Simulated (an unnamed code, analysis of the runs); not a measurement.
# Scatterers in a linear Na chain, part 5 of 5

Aim: how strongly do single defects scatter electrons in this chain?

unnamed code; DFT LDA, plane waves, PAW; relaxation of a chain's period (the session's first sound run).

So far, conductance of the junction (G₀): step 5 (the open system, 14 atoms, spin none) 0.304; step 8 (transmission, 12 atoms, spin collinear) 0.746.

## (9) Landauer integrals, 12 atoms

This step: Landauer integrals over the computed T(E), interpolated linearly between its energies (analysis of the runs above).

Numbers from this step:

```
conductance at 300 K, interpolated from T(E) : 0.7809 G₀
thermopower at 300 K                         : -4.999 μV/K
Lorenz number over L0                        : 1.010
spin polarisation of the transmission        : 27.32 %
```

T(E) held rigid; rough near sharp steps of T(E). Table of conductance at 300 K by shift of the leads' level:

```
shift of the leads' level (eV)  conductance at 300 K (G₀)
                         -0.90                    0.00974
                         -0.85                     0.0280
                         -0.75                     0.0837
                         -0.70                      0.115
                         -0.60                      0.190
                         -0.55                      0.240
                         -0.50                      0.300
                         -0.40                      0.439
                         -0.35                      0.509
                         -0.30                      0.572
                         -0.20                      0.669
                         -0.15                      0.705
                         -0.05                      0.756
                          0.00                      0.781
                          0.05                      0.807
                          0.15                      0.940
                          0.20                      0.955
                          0.25                      0.964
                          0.35                      0.982
                          0.40                      0.988
                          0.50                      0.997
                          0.55                      0.999
                          0.60                      0.999
                          0.70                      0.998
                          0.75                      0.997
                          0.80                      0.994
                          0.90                      0.987
                          0.95                      0.981
                          1.05                      0.967
                          1.10                      0.959
                          1.15                      0.949
                          1.25                      0.926
                          1.30                      0.914
                          1.35                      0.900
                          1.45                      0.870
                          1.50                      0.854
                          1.60                      0.821
                          1.65                      0.803
```

T(E) held rigid; rough near sharp steps of T(E). Thermopower at 300 K against shift of the leads' level:

```
shift of the leads' level (eV)  thermopower at 300 K (μV/K)
                         -0.90                         -195
                         -0.80                        -75.5
                         -0.70                        -41.8
                         -0.65                        -36.9
                         -0.55                        -33.4
                         -0.45                        -27.8
                         -0.35                        -19.1
                         -0.30                        -14.9
                         -0.20                        -8.72
                         -0.10                        -5.14
                          0.00                        -5.00
                          0.05                        -8.19
                          0.15                        -5.02
                          0.25                        -1.47
                          0.35                        -1.11
                          0.40                       -0.857
                          0.50                       -0.390
                          0.60                      -0.0571
                          0.70                        0.190
                          0.75                        0.308
                          0.85                        0.567
                          0.95                        0.875
                          1.05                         1.22
                          1.10                         1.40
                          1.20                         1.77
                          1.30                         2.12
                          1.40                         2.45
                          1.45                         2.61
                          1.55                         2.95
                          1.65                         3.36
```

The two levels move by half the bias each and T(E) is held rigid. Current from the zero-bias T(E) against bias:

```
bias (V)  current from the zero-bias T(E) (μA)
   0.000                                     0
   0.100                                  6.05
   0.200                                  12.2
   0.300                                  18.5
   0.400                                  24.9
   0.500                                  31.1
   0.600                                  37.2
   0.700                                  43.1
   0.800                                  48.7
   0.900                                  54.1
   1.000                                  59.3
   1.100                                  64.2
   1.200                                  68.9
   1.300                                  73.4
   1.400                                  77.8
   1.500                                  82.0
   1.600                                  86.1
   1.700                                  90.1
   1.800                                  94.0
   1.900                                  97.9
   2.000                                   102
```

The thermopower is -5.00 μV/K. The Lorenz ratio is 1.01, where the Wiedemann-Franz law gives 1. Moving the level by up to 0.1 eV either way gives -12 to -4.6 μV/K.

## (10) A repeat with changed settings: output.transmission.reduced_basis = false

This step: DFT LDA, plane waves, PAW; transmission of a junction in a chain; changed: output.transmission.reduced_basis = false (unnamed code).

System of this step: linear Na chain, HH set into the chain. The cell holds 14 atoms: 12 Na and 2 H. Cell: a = 7.500 Å, b = 7.500 Å, c = 40.622 Å, α = 90.0°, β = 90.0°, γ = 90.0°. Regions: held atoms, 7 atoms (7 Na); free atoms, 7 atoms (5 Na and 2 H). Vacuum lies along a and b. The structure's axis is c.

The atoms of the transmission run (HH set into the chain) are kept and the input is varied, to see whether the result depends on it.

The input, input.yaml:

```yaml
crystal:
  lattice:
    - [7.5, 0.0, 0.0]
    - [0.0, 7.5, 0.0]
    - [0.0, 0.0, 40.6222367835]
  atoms:
    - { symbol: Na, position: [0.5, 0.5, 0.0] }
    - { symbol: Na, position: [0.5, 0.5, 0.080245123] }
    - { symbol: Na, position: [0.5, 0.5, 0.160490247] }
    - { symbol: Na, position: [0.5, 0.5, 0.24073537] }
    - { symbol: Na, position: [0.5, 0.5, 0.3165827466] }
    - { symbol: Na, position: [0.5, 0.5, 0.3952566986] }
    - { symbol: Na, position: [0.5, 0.5, 0.4697118293] }
    - { symbol: Na, position: [0.5, 0.5, 0.606274862] }
    - { symbol: Na, position: [0.5, 0.5, 0.6807196799] }
    - { symbol: Na, position: [0.5, 0.5, 0.75926463] }
    - { symbol: Na, position: [0.5, 0.5, 0.839509753] }
    - { symbol: Na, position: [0.5, 0.5, 0.919754877] }
    - { symbol: H, position: [0.5, 0.5, 0.5280806658] }
    - { symbol: H, position: [0.5, 0.5, 0.5474980491] }
kpoints:
  mp_grid: { grid: [1, 1, 3] }
scf:
  occupations: { method: fermi_dirac, width: 0.05 }
hamiltonian:
  xc: lda
output:
  transmission:
    e_range: [-2, 2]
    de: 0.035
    kmesh: [1, 1]
    reduced_basis: false
    leads: [[11, 0]]
  dos: { projected: true, e_range: [-4, 3] }
  write_potential: true
  write_density: true
  volumetric_format: npy
```

Started as:

```console
$ dft run input.yaml --threads 4 --pin off --max-ram 8192MiB --backend cpu --events-out ev --progress --plain --runs-dir out
```

Numbers of over 12 decimals in the logs are rounded to 6 here.

The program printed:

```text
[...]
Crystal: 14 atoms, lattice volume = 2285.001 Å³
Basis set: ecut = 420 eV, 44703 PW (Γ)
Bands: 69, of which v1, the nominal top of the filled ones, is band 55 counted from 1 (54 counted from 0)
Symmetry: 8 space group operations
[...]
k-points: 2 of 3 (time reversal used)
[...]
SCF iter   1: F=—  HF=-17623.454231 eV  |F-HF|=—  |Δ(HF+E_count)|=         —  Δρ=3.14e-3  dr2=6.64e-1  ethr=1.77e-3  ⟨swp⟩=9.5  Hψ=620  notcnv=0
[...]
SCF iter   8: F=-17623.340724 eV  HF=-17623.340724 eV  |F-HF|=8.69e-9  |Δ(HF+E_count)|=   1.09e-8  Δρ=4.50e-7  dr2=1.73e-8  ethr=9.09e-11  ⟨swp⟩=61.5  Hψ=916  notcnv=0
SCF 1 converged in 8 iterations: F = -17623.340724 eV  dr2 = 1.73e-8
[...]
transmission: 13 of 54 steps passed
transmission: 21 of 54 steps passed
[...]
transmission: 54 of 54 steps passed
SCF converged after 8 iterations
Free energy (F): -17623.340724 eV
[...]
Internal energy: -17623.292623 eV  (E = F + TS)
E sigma→0 (E₀):  -17623.316674 eV
Entropy (-TS):   -0.048102 eV (-3.436 meV/atom)
Fermi energy:    -2.273276 eV
[...]
--- Band table (eV) ---
  k-point 0: bands = [... 51 lower, -3.0085, -2.8888, -2.6290, -2.4565, -2.0767, -1.8511, -1.3360, -1.0988, ... 10 higher]
  k-point 1: bands = [... 51 lower, -3.0320, -2.8533, -2.6806, -2.3896, -2.1590, -1.7571, -1.4511, -0.9692, ... 10 higher]
--- Transmission ---
  basis      : 497 plane waves across, 54 finite elements along
  points     : 1, standing for a mesh of 1 x 1
[...]
filled         : 3.7 meV over the level at which it is neutral
    channels       : 1.000000e0 a spin
[...]
junction   : crystal 0 to crystal 0, 1.63 to 38.99 Å
    transmission   : 3.069035e-1 a spin
    conductance    : 4.1873e13 S/m² at 300 K (4.1848e13 on every other energy)
[...]
resistance     : 1.6622e-2 Ω µm² beyond half of each lead's own
```

Run time: 4.2 min. Hardware: 4 threads of Intel Xeon Platinum 8259CL at 2.50GHz (Skylake/Cascade Lake), shared host; peak memory 3.3 GiB; 16 min of CPU time.

This step gave:

* energy at zero smearing: -17623.3167 eV
* step of the lead's Hamiltonian: 4 meV
* conductance of the junction: 0.3040 G₀

Transmission, one spin against energy, zero at the Fermi level:

```
energy (eV)  transmission, one spin
     -2.000                       0
     -1.895                       0
     -1.790                       0
     -1.685                       0
     -1.615                       0
     -1.510                       0
     -1.405                       0
     -1.300                       0
     -1.195                       0
     -1.090                       0
     -0.985                       0
     -0.915                       0
     -0.880                   0.170
     -0.810                   0.111
     -0.705                   0.130
     -0.600                   0.176
     -0.495                   0.195
     -0.390                   0.198
     -0.285                   0.219
     -0.215                   0.245
     -0.110                   0.287
     -0.005                   0.307
      0.100                   0.297
      0.205                   0.275
      0.310                   0.262
      0.415                   0.264
      0.485                   0.273
      0.590                   0.295
      0.695                   0.320
      0.800                   0.340
      0.905                   0.353
      1.010                   0.361
      1.115                   0.369
      1.185                   0.376
      1.290                   0.391
      1.395                   0.411
      1.500                   0.432
      1.605                   0.449
      1.710                   0.459
      1.815                   0.462
      1.885                   0.463
```

Open channels of the lead, one spin against energy, zero at the Fermi level:

energy (eV), open channels of the lead, one spin and a bar:
```
   -0.985       0.00 
   -0.810       1.00 ##############################
   -0.600       1.00 ##############################
   -0.390       1.00 ##############################
   -0.215       1.00 ##############################
   -0.005       1.00 ##############################
    0.205       1.00 ##############################
    0.415       1.00 ##############################
    0.590       1.00 ##############################
    0.800       1.00 ##############################
    1.010       1.00 ##############################
    1.185       1.00 ##############################
    1.395       1.00 ##############################
    1.605       1.00 ##############################
    1.815       1.00 ##############################
```

It took 4.2 min against 26 s for the run it varies, and the conductance is 0.304 G₀ against 0.304 G₀.

The transmission at the energy nearest the Fermi level, one spin, channels at the energy nearest the Fermi level, one spin, step of the lead's Hamiltonian and conductance of the junction stay within 0.2 % plus 0.001 of the run it varies.

## (11) Summary of results

```
conductance of the perfect wire                                                   : 1.000 G₀
conductance, HH set into the chain                                                : 0.304 G₀
thermopower, HH set into the chain                                                : -0.733 μV/K
conductance, two Na replaced by Mn, 2 periods apart                               : 0.746 G₀
thermopower, two Na replaced by Mn, 2 periods apart                               : -5.00 μV/K
spin polarisation of T at the Fermi level, two Na replaced by Mn, 2 periods apart : 27.3 %
```

The lowest conductance comes with HH set into the chain (0.304 G₀) and the highest with two Na replaced by Mn, 2 periods apart (0.746 G₀). With HH set into the chain, 30 % of the conductance of that run's own lead (1.000 G₀) is left. With two Na replaced by Mn, 2 periods apart, 75 % of the conductance of that run's own lead (1.000 G₀) is left. A plain interpolation of the computed T(E) gives 0.781 G₀ for that run; the program's 0.746 G₀ comes from its own average, which also places band edges between the computed energies. Transport is coherent and elastic here: the atoms are frozen, so scattering by vibrations plays no part. No search over magnetic orders was made; another may lie lower. In 1 run the program finds the step of the lead's Hamiltonian too large, so longer leads may change the transmission. One term of the program's error estimate for a conductance, of a junction or of the perfect wire, reaches 13 % in this session. The lead's cell of one atom keeps the chain straight and evenly spaced; a zigzag or dimerised form may lie lower.

[Logs are printed without paths, hosts, clocks, repeated set-up lines and the standing remarks that a program may print on its own settings, such as how far it seeks lower states.]

[Hosts, paths, dates, database ids (printed as entryN), source tags and the programs' standing remarks are cut or masked in the printed files.]
